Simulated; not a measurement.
# Stack of 1T-NiS2 under honeycomb BAs, shifted by two thirds of the diagonal in a perpendicular field

What dipole does a perpendicular field induce in the stack of 1T-NiS2 under honeycomb BAs, shifted by two thirds of the diagonal, and does the gap follow? A positive field points along +c.

Method: plane-wave DFT, PBE-D3(BJ), built-in PAW.

### 1. Set-up

The cell holds 5 atoms: 2 S, 1 Ni, 1 As and 1 B. Its edges and angles: a = 3.370 Å, b = 3.370 Å, c = 41.037 Å, α = 90.0°, β = 90.0°, γ = 120.0°. Regions: layer 1: 1T-NiS2, 3 atoms (2 S and 1 Ni); layer 2: honeycomb BAs, 2 atoms (1 As and 1 B). Vacuum lies along c.

### 2. Relaxing the slab

The starting cell is a guess, so the in-plane lattice and the atoms are relaxed first, with the slab cut off from its images along the normal.

input.yaml reads:

```yaml
crystal:
  lattice:
    - [3.37, 0.0, 0.0]
    - [-1.685, 2.9185056108, 0.0]
    - [0.0, 0.0, 41.0374127385]
  atoms:
    - { symbol: S, position: [0.6666666667, 0.3333333333, 0.4386241432] }
    - { symbol: Ni, position: [0.0, 0.0, 0.4634479881] }
    - { symbol: S, position: [0.3333333333, 0.6666666667, 0.488271833] }
    - { symbol: As, position: [0.3333333333, 0.6666666667, 0.5613758568] }
    - { symbol: B, position: [0.0, 0.0, 0.5613758568] }
  periodic: [true, true, false]
kpoints:
  mp_grid: { grid: [12, 12, 1] }
hamiltonian:
  xc: pbe
  dispersion: d3bj
scf:
  occupations: { method: fermi_dirac, width: 0.05 }
  convergence: { dr2_threshold: 1.0e-09 }
relax:
  f_tol: 0.004
  max_steps: 90
  cell: {}
output:
  write_potential: true
  write_density: true
  volumetric_format: npy
```

Started as:

```console
> dft run input.yaml --threads 2 --pin off --max-ram 3072MiB --backend cpu --events-out ev --progress --plain --runs-dir out
```

Numbers of over 12 decimals in the logs are rounded to 6 here.

Log:

```text
Warning: relax.cell: scf.convergence.dr2_threshold = 1e-9 eV is looser than the 2.21117830277e-10 eV advised for a relaxation that steers and ends on the stress (1e-10 eV for each atom of the cell: 5, times the square of relax.cell.stress_2d_tol = 0.05 N/m over 15.0 Å (the atoms' height at the walk's start and 5 Å past either face), 3.325e-2 GPa, over a crystal's default 0.05). What an SCF threshold leaves in a stress goes as its square root, and in the free energy as the threshold itself, and one threshold admits the most on a small cell: [figures from the program's tests cut] Set scf.convergence.dr2_threshold to 2.21117830277e-10 eV or tighter. [rest of the remark cut]
Engine: dft, x86_64-unknown-linux-gnu
Pseudopotentials: kind: paw
Pseudopotential: S, paw, valence charge 6, recommended cutoff 420 eV (normal), S.paw
Pseudopotential: Ni, paw, valence charge 18, recommended cutoff 420 eV (normal), Ni.paw
Pseudopotential: As, paw, valence charge 15, recommended cutoff 420 eV (normal), As.paw
Pseudopotential: B, paw, valence charge 3, recommended cutoff 420 eV (normal), B.paw
Functional definition: PBE
  parameter kappa = 0.804
  parameter beta = 0.066725
  exchange = pbe_x(kappa = kappa, mu = beta*pi^2/3)
  correlation = pbe_c(beta = beta)
Crystal: 5 atoms, lattice volume = 403.618 Å³
Basis set: ecut = 420 eV, 7973 PW (Γ), exchange–correlation on 48×48×576 points (8 copies of the dense FFT grid, shifted against one another)
Bands: 29, of which v1, the nominal top of the filled ones, is band 24 counted from 1 (23 counted from 0)
Symmetry: 6 space group operations
Space group: P3m1 (ITA 156), of the structure as read, at distance tolerance 7.4e-5 Å
k-points: 19 of 144 (time reversal used)
Non-local potential: S, projectors of the file, l = 0: 2, l = 1: 2, l = 2: 2
Non-local potential: Ni, projectors of the file, l = 0: 3, l = 1: 2, l = 2: 3, l = 3: 1
Non-local potential: As, projectors of the file, l = 0: 2, l = 1: 2, l = 2: 3, l = 3: 1
Non-local potential: B, projectors of the file, l = 0: 2, l = 1: 2, l = 2: 1
PAW form: soft (Blöchl's): semilocal exchange-correlation on the pseudo side does not see the compensation charge
PAW one-centre angular grid: S, 110 points (default); XC on 64 Gauss nodes
PAW one-centre angular grid: Ni, 590 points (default); XC on 64 Gauss nodes
PAW one-centre angular grid: As, 590 points (default); XC on 64 Gauss nodes
PAW one-centre angular grid: B, 110 points (default); XC on 64 Gauss nodes
Initial density: superposition of atomic densities (neutral atoms: chi_scale 0, normalization atom), corrected by the library's trained network
Initial wavefunctions: pseudopotential atomic-orbital guess
Functional: x = pbe(κ = 0.804, μ = 0.219515), c = pbe(β = 0.066725)
SCF iter   1: F=—  HF=-12656.853619 eV  |F-HF|=—  |Δ(HF+E_count)|=         —  Δρ=3.99e-3  dr2=2.49e-1  ethr=1.77e-3  ⟨swp⟩=14.9  Hψ=4077  notcnv=0
preconditioner: auto → LDOS  [insulator: Δε(μ)=0.311 eV  Ē_g=8.408 eV  σ=0.050 eV  W_gap=0.88  n_scr=24 (ndim 8)  ℏωp=10.1 eV  f_vac=0.780  D(μ)=0.12/eV (n_scr^D=2)  ε∞_Penn≈2.4  β→1.0]
SCF iter   2: F=—  HF=-12656.888910 eV  |F-HF|=—  |Δ(HF+E_count)|=   3.53e-2  Δρ=1.05e-2  dr2=7.63e-1  ethr=5.20e-4  ⟨swp⟩=5.0  Hψ=1210  notcnv=0  defer=1  recentre
SCF iter   3: F=—  HF=-12656.841140 eV  |F-HF|=—  |Δ(HF+E_count)|=   4.78e-2  Δρ=2.75e-3  dr2=4.83e-2  ethr=5.20e-4  ⟨swp⟩=4.0  Hψ=1132  notcnv=0
SCF iter   4: F=—  HF=-12656.838579 eV  |F-HF|=—  |Δ(HF+E_count)|=   2.56e-3  Δρ=2.59e-4  dr2=1.27e-3  ethr=1.01e-4  ⟨swp⟩=2.7  Hψ=855  notcnv=0
SCF iter   5: F=—  HF=-12656.838830 eV  |F-HF|=—  |Δ(HF+E_count)|=   2.50e-4  Δρ=2.16e-4  dr2=1.77e-4  ethr=2.64e-6  ⟨swp⟩=2.8  Hψ=1018  notcnv=0
SCF iter   6: F=—  HF=-12656.838827 eV  |F-HF|=—  |Δ(HF+E_count)|=   2.66e-6  Δρ=4.20e-5  dr2=6.00e-6  ethr=3.68e-7  ⟨swp⟩=2.7  Hψ=991  notcnv=0
SCF iter   7: F=—  HF=-12656.838719 eV  |F-HF|=—  |Δ(HF+E_count)|=   1.07e-4  Δρ=1.35e-5  dr2=1.05e-6  ethr=1.25e-8  ⟨swp⟩=3.0  Hψ=1152  notcnv=0
SCF iter   8: F=—  HF=-12656.838732 eV  |F-HF|=—  |Δ(HF+E_count)|=   1.30e-5  Δρ=5.64e-6  dr2=2.43e-7  ethr=2.18e-9  ⟨swp⟩=3.2  Hψ=1075  notcnv=0
SCF iter   9: F=—  HF=-12656.838733 eV  |F-HF|=—  |Δ(HF+E_count)|=   9.92e-8  Δρ=2.77e-6  dr2=4.02e-8  ethr=5.07e-10  ⟨swp⟩=2.9  Hψ=1007  notcnv=0
SCF iter  10: F=-12656.838733 eV  HF=-12656.838733 eV  |F-HF|=3.12e-8  |Δ(HF+E_count)|=   6.88e-8  Δρ=4.78e-7  dr2=6.95e-10  ethr=2.08e-12  ⟨swp⟩=11.3  Hψ=5024  notcnv=0
SCF 1 converged in 10 iterations: F = -12656.838733 eV  dr2 = 6.95e-10
  greatest PAW one-centre occupation: 1.000 electrons in one spin orbital (limit 2), on the Ni atom at site 1 (counted from 0), in its partial waves of l = 1
relax step   1: F+E_penalty+E_count = -12656.83873264 eV  Δ(F+E_penalty+E_count) = +0.000e0 eV  max|allowed force component| = 1.842e0 eV/Å  Δτ_max = 0.0000 Å  P = +3.778 N/m  Ω = 403.618 Å³  fix = [c, alpha, beta]  reactions: c +0.000 N/m  (10 SCF iters, accepted)
Crystal: 5 atoms, lattice volume = 400.146 Å³
Basis set: ecut = 420 eV, 7901 PW (Γ), exchange–correlation on 48×48×576 points (8 copies of the dense FFT grid, shifted against one another)
Initial density: handed on by an earlier stage of this run
Initial wavefunctions: those handed on with the density
iter 1 solved again at ethr=3.41e-4 eV; its pass at ethr=3.10e-3 eV (dr2=1.64e-1 eV) is discarded
SCF iter   1: F=—  HF=-12657.073640 eV  |F-HF|=—  |Δ(HF+E_count)|=         —  Δρ=9.36e-3  dr2=1.67e-1  ethr=3.41e-4  ⟨swp⟩=2.2  Hψ=4127  notcnv=0
preconditioner: auto → Resta (q_TF=auto, 1.916 Å⁻¹)  ε∞=2.5  [insulator: Δε(μ)=0.634 eV  Ē_g=8.326 eV  σ=0.050 eV  W_gap=1.00  n_scr=24 (ndim 8)  ℏωp=10.2 eV  f_vac=0.770  D(μ)=0.01/eV (n_scr^D=0)  ε∞_Penn≈2.5  vacuum switching on, ρ_ref=5.0e-3 e/Å³]
SCF iter   2: F=—  HF=-12657.083551 eV  |F-HF|=—  |Δ(HF+E_count)|=   9.91e-3  Δρ=8.87e-3  dr2=2.46e-1  ethr=3.41e-4  ⟨swp⟩=3.7  Hψ=987  notcnv=0
SCF iter   3: F=—  HF=-12657.099990 eV  |F-HF|=—  |Δ(HF+E_count)|=   1.64e-2  Δρ=1.15e-2  dr2=4.17e-1  ethr=3.41e-4  ⟨swp⟩=3.6  Hψ=1107  notcnv=0
SCF iter   4: F=—  HF=-12657.068194 eV  |F-HF|=—  |Δ(HF+E_count)|=   3.18e-2  Δρ=1.82e-3  dr2=2.31e-2  ethr=3.41e-4  ⟨swp⟩=2.3  Hψ=847  notcnv=0
SCF iter   5: F=—  HF=-12657.068492 eV  |F-HF|=—  |Δ(HF+E_count)|=   2.98e-4  Δρ=8.47e-4  dr2=5.41e-3  ethr=4.81e-5  ⟨swp⟩=2.0  Hψ=921  notcnv=0  defer=1
SCF iter   6: F=—  HF=-12657.068465 eV  |F-HF|=—  |Δ(HF+E_count)|=   2.77e-5  Δρ=4.17e-4  dr2=6.81e-4  ethr=1.13e-5  ⟨swp⟩=1.8  Hψ=716  notcnv=0  defer=1
[...]
SCF iter  11: F=—  HF=-12657.100243 eV  |F-HF|=—  |Δ(HF+E_count)|=   1.48e-5  Δρ=1.67e-6  dr2=2.08e-8  ethr=7.34e-10  ⟨swp⟩=3.4  Hψ=1177  notcnv=0
SCF iter  12: F=—  HF=-12657.100243 eV  |F-HF|=—  |Δ(HF+E_count)|=  6.89e-10  Δρ=1.40e-6  dr2=6.30e-9  ethr=4.34e-11  ⟨swp⟩=3.6  Hψ=1182  notcnv=0
SCF iter  13: F=—  HF=-12657.100243 eV  |F-HF|=—  |Δ(HF+E_count)|=  2.36e-11  Δρ=4.66e-7  dr2=1.31e-9  ethr=1.31e-11  ⟨swp⟩=2.8  Hψ=864  notcnv=0
SCF iter  14: F=-12657.100243 eV  HF=-12657.100243 eV  |F-HF|=7.82e-11  |Δ(HF+E_count)|=  3.64e-11  Δρ=7.96e-8  dr2=1.50e-10  ethr=2.08e-12  ⟨swp⟩=10.5  Hψ=3837  notcnv=0
SCF 3 converged in 14 iterations: F = -12657.100243 eV  dr2 = 1.50e-10
relax step   3: F+E_penalty+E_count = -12657.10024282 eV  Δ(F+E_penalty+E_count) = -3.172e-2 eV  max|allowed force component| = 6.479e-2 eV/Å  Δτ_max = 0.1066 Å  P = +0.367 N/m  Ω = 398.730 Å³  energy of the carried Pulay correction = +3.094e-4 eV  fix = [c, alpha, beta]  reactions: c +0.000 N/m  (14 SCF iters, accepted)
[...]
relax step   4: F+E_penalty+E_count = -12657.10085339 eV  Δ(F+E_penalty+E_count) = -6.106e-4 eV  max|allowed force component| = 1.914e-2 eV/Å  Δτ_max = 0.0100 Å  P = +0.138 N/m  Ω = 398.964 Å³  energy of the carried Pulay correction = +2.945e-4 eV  fix = [c, alpha, beta]  reactions: c +0.000 N/m  (10 SCF iters, accepted)
[...]
relax step   5: F+E_penalty+E_count = -12657.10100218 eV  Δ(F+E_penalty+E_count) = -1.488e-4 eV  max|allowed force component| = 1.003e-2 eV/Å  Δτ_max = 0.0096 Å  P = +0.050 N/m  Ω = 399.227 Å³  energy of the carried Pulay correction = +2.778e-4 eV  fix = [c, alpha, beta]  reactions: c +0.000 N/m  (10 SCF iters, accepted)
[...]
relax step   6: F+E_penalty+E_count = -12657.10101774 eV  Δ(F+E_penalty+E_count) = -1.556e-5 eV  max|allowed force component| = 1.290e-3 eV/Å  Δτ_max = 0.0034 Å  P = +0.005 N/m  Ω = 399.329 Å³  energy of the carried Pulay correction = +2.713e-4 eV  fix = [c, alpha, beta]  reactions: c +0.000 N/m  (9 SCF iters, accepted)
Initial wavefunctions: pseudopotential atomic-orbital guess (no wavefunctions were taken with the density)
iter 1 solved again at ethr=4.78e-7 eV; its pass at ethr=3.10e-3 eV (dr2=2.29e-4 eV) is discarded
SCF iter   1: F=—  HF=-12657.100829 eV  |F-HF|=—  |Δ(HF+E_count)|=         —  Δρ=6.08e-6  dr2=2.38e-8  ethr=4.78e-7  ⟨swp⟩=5.4  Hψ=6217  notcnv=0
eigensolver tolerance schedule: the retry pair's looser diagonalisation over-reported the residual by 9624.10 of it (diagonalisation noise at an unbounded share of the residual, at the tolerance the schedule requests for it); recorded, not acted on — ethr = c·dr2/N_el stays at c = 1.0e-1
preconditioner: auto → Resta (q_TF=auto, 1.917 Å⁻¹)  ε∞=2.5  [insulator: Δε(μ)=0.606 eV  Ē_g=8.221 eV  σ=0.050 eV  W_gap=0.99  n_scr=24 (ndim 8)  ℏωp=10.2 eV  f_vac=0.767  D(μ)=0.01/eV (n_scr^D=0)  ε∞_Penn≈2.5  vacuum switching on, ρ_ref=4.9e-3 e/Å³]
SCF iter   2: F=—  HF=-12657.100763 eV  |F-HF|=—  |Δ(HF+E_count)|=   6.66e-5  Δρ=6.95e-6  dr2=1.23e-7  ethr=4.97e-11  ⟨swp⟩=6.0  Hψ=2223  notcnv=0
SCF iter   3: F=—  HF=-12657.100763 eV  |F-HF|=—  |Δ(HF+E_count)|=   7.22e-8  Δρ=1.42e-5  dr2=7.52e-7  ethr=4.97e-11  ⟨swp⟩=2.4  Hψ=1046  notcnv=0  recentre
SCF iter   4: F=—  HF=-12657.100763 eV  |F-HF|=—  |Δ(HF+E_count)|=   5.52e-8  Δρ=1.49e-6  dr2=4.61e-9  ethr=4.97e-11  ⟨swp⟩=3.0  Hψ=1211  notcnv=0
SCF iter   5: F=—  HF=-12657.100763 eV  |F-HF|=—  |Δ(HF+E_count)|=   3.49e-9  Δρ=7.17e-7  dr2=5.34e-9  ethr=9.60e-12  ⟨swp⟩=2.3  Hψ=832  notcnv=0
SCF iter   6: F=-12657.100763 eV  HF=-12657.100763 eV  |F-HF|=3.64e-12  |Δ(HF+E_count)|=  1.60e-10  Δρ=3.79e-7  dr2=4.43e-10  ethr=2.08e-12  ⟨swp⟩=14.1  Hψ=4703  notcnv=0
SCF 7 converged in 6 iterations: F = -12657.100763 eV  dr2 = 4.43e-10
relax step   7: F+E_penalty+E_count = -12657.10076262 eV  Δ(F+E_penalty+E_count) = +2.551e-4 eV  max|allowed force component| = 1.334e-3 eV/Å  Δτ_max = 0.0000 Å  P = +0.000 N/m  Ω = 399.329 Å³  fix = [c, alpha, beta]  reactions: c +0.000 N/m  stress off target by 3.45e-4 N/m on what of the cell is left free  SCF on the basis re-selected at this cell (its energy is not comparable with the rows above)  (6 SCF iters)
basis re-selected at this cell: Δ(F+E_penalty+E_count) = +2.551e-4 eV, ΔP = -0.005 N/m vs the last step (what re-selecting the basis moved, of the pressure what is left beyond the Pulay correction that the steps carried, after the strain that the cell walked since its last selection, with what the two solves' SCF thresholds leave and, on support functions, any second-order correction that the steps lacked; it is no m [...]
WARN: The output density's exchange-correlation potential varies sharply where the density is thin. Do not read a vacuum level from v_tot or v_xc, or from such a field of the output density. On a cell that repeats whose density bears no net charge and no dipole along the vacuum's axis use v_es (v_loc + v_h of the components); under efield.dipole_correction with no amplitude use v_es + v_field, which holds any externa [...]
SCF converged after 6 iterations
Free energy (F): -12657.100763 eV
Harris-Foulkes:  -12657.100763 eV  (|F-HF|=3.64e-12)
Internal energy: -12657.100618 eV  (E = F + TS)
E sigma→0 (E₀):  -12657.100690 eV
Entropy (-TS):   -0.000145 eV (-0.029 meV/atom)
Fermi energy:    -5.146603 eV
--- Per-component energies (eV) ---
  E_band       = -1363.029539
  E_kinetic    = 644.449105
  E_local      = -172338.134368  (includes V_loc(G=0)·N_el)
  E_nonlocal   = 30.609765
  E_hartree    = 85499.979651
  E_xc         = -388.941934
  E_vxc        = -399.808871  (∫ρ·V_xc dr)
  E_paw        = -4741.188496  (= ΣΔE_a)
  E_vpaw       = -300.102946  (= ΣTr[D̂ρ^β])
  E_aug_tail   = 0.000505  (compensation charges beyond the density's cutoff)
  E_ewald      = 78637.365740
  E_disp       = -1.240585  (pairwise vdW)
  E_smearing   = -0.000145  (= −TS)
  E_closure    = -0.000000  (closes the sum)
  Σ components = -12657.100763   (vs F -12657.100763, Δ=0.00e0)
--- Forces (eV/Å), atoms counted from 1 ---
  atom   1  S      0.00000000    -0.00000000    -0.00017676
  atom   2  Ni     0.00000000    -0.00000000     0.00047346
  atom   3  S     -0.00000000     0.00000000     0.00133469
  atom   4  As     0.00000000     0.00000000    -0.00079271
  atom   5  B      0.00000000    -0.00000000    -0.00083464
  max |Σ_I F_I| component: 4.04e-6 eV/Å
--- 2D stress c σ (N/m, compression-positive) ---
        0.000345      -0.000000       0.000000
       -0.000000       0.000345       0.000000
        0.000000       0.000000       0.000000
  P = ½ c Tr σ = 0.0003 N/m
--- Band table (eV; the first three rows and the last of 19) ---
  k-point 0: bands = [... 20 lower, -6.6790, -6.0528, -5.5163, -5.5163, -3.6105, -3.6105, -1.3417, -1.1428, ... 1 higher]
  k-point 1: bands = [... 20 lower, -6.7967, -5.9450, -5.7573, -5.5956, -3.9656, -3.6637, -1.2468, -1.0289, ... 1 higher]
  k-point 2: bands = [... 20 lower, -7.1312, -6.1792, -5.8499, -5.6739, -4.6434, -3.7524, -1.5839, -0.6866, ... 1 higher]
  k-point 18: bands = [... 20 lower, -7.6186, -6.9938, -6.8334, -5.4093, -4.6230, -4.6157, -4.2304, 0.8130, ... 1 higher]
  the weakly bound empty levels are not read free of the cell's end (no_gap_told)
--- Relaxed structure (6 steps of the walk, 6 accepted, 1 SCFs on fresh bases) ---
  F+E_penalty+E_count = -12657.10076262 eV   max|allowed force component| = 1.334e-3 eV/Å   (the final SCF, on the basis selected at the relaxed cell)
  cell:  # Å, volume = 399.3292 Å³
    - [3.352048, 0, 0]
    - [-1.676024, 2.902959, 0]
    - [0, 0, 41.0374127385]
  atoms:
    - { symbol: S, position: [0.666667, 0.333333, 0.431335] }
    - { symbol: Ni, position: [-1.480297366145334e-17, -2.3684757860264052e-17, 0.459751] }
    - { symbol: S, position: [0.333333, 0.666667, 0.488003] }
    - { symbol: As, position: [0.333333, 0.666667, 0.565808] }
    - { symbol: B, position: [-1.4802973661453348e-17, -2.3684757860264052e-17, 0.568199] }
```

Wall time 4 min (2 threads of Intel Xeon at 2.50GHz (Skylake/Cascade Lake), shared host); peak memory 0.71 GiB.

This run has no spin polarisation, although Ni can carry a moment.

Step by step:

```
step  energy less that of the first step (eV)  largest force component (eV/Å)  volume (Å³)
   1                                   0.0000                          1.8417       403.62
   2                                  -0.2298                          0.5590       400.15
   3                                  -0.2615                          0.0648       398.73
   4                                  -0.2621                          0.0191       398.96
   5                                  -0.2623                          0.0100       399.23
   6                                  -0.2623                          0.0013       399.33
  7*                                  -0.2620                          0.0013       399.33
```

Relaxation steps marked * repeat the geometry before them on a plane-wave basis chosen anew for their cell, so energy and pressure can jump there.

Forces are held to the 6 operations that the run works with; a distortion that breaks them can't arise in this run.

```
cell as run  before  after  change
      a (Å)   3.370  3.352  -0.5 %
      b (Å)   3.370  3.352  -0.5 %
```

The atoms that moved most (Å, along periodic axes as changes of fractional coordinates times the final cell, across vacuum about the mean position):

```
atom     dx     dy      dz  length
  S1  0.000  0.000  -0.299   0.299
  B5  0.000  0.000   0.280   0.280
 As4  0.000  0.000   0.182   0.182
 Ni2  0.000  0.000  -0.152   0.152
  S3  0.000  0.000  -0.011   0.011
```

The relaxed structure:

```cif
data_structure
_symmetry_space_group_name_H-M 'P 1'
_symmetry_Int_Tables_number 1
_cell_length_a 3.3520
_cell_length_b 3.3520
_cell_length_c 41.0374
_cell_angle_alpha 90.000
_cell_angle_beta 90.000
_cell_angle_gamma 120.000
_cell_volume 399.33
loop_
_atom_site_label
_atom_site_type_symbol
_atom_site_fract_x
_atom_site_fract_y
_atom_site_fract_z
_atom_site_occupancy
S1 S 0.66667 0.33333 0.43133 1
Ni2 Ni 0.00000 0.00000 0.45975 1
S3 S 0.33333 0.66667 0.48800 1
As4 As 0.33333 0.66667 0.56581 1
B5 B 0.00000 0.00000 0.56820 1
```

This step gave:

```yaml
energy_at_zero_smearing: -12657.1007 eV
```

The lattice constant a goes from 3.370 to 3.352 Å.

(Continued in part 2 of 2.)

[Logs are printed without paths, hosts, clocks, repeated set-up lines and the standing remarks that a program may print on its own settings, such as how far it seeks lower states.]

[Hosts, paths, dates, database ids (printed as entryN), source tags and the programs' standing remarks are cut or masked in the printed files.]

[Maps of the electrostatic potential energy from the program leave out the sawtooth potential of an applied field or a dipole correction, so their vacuum need not be flat; planar profiles and work functions include it.]
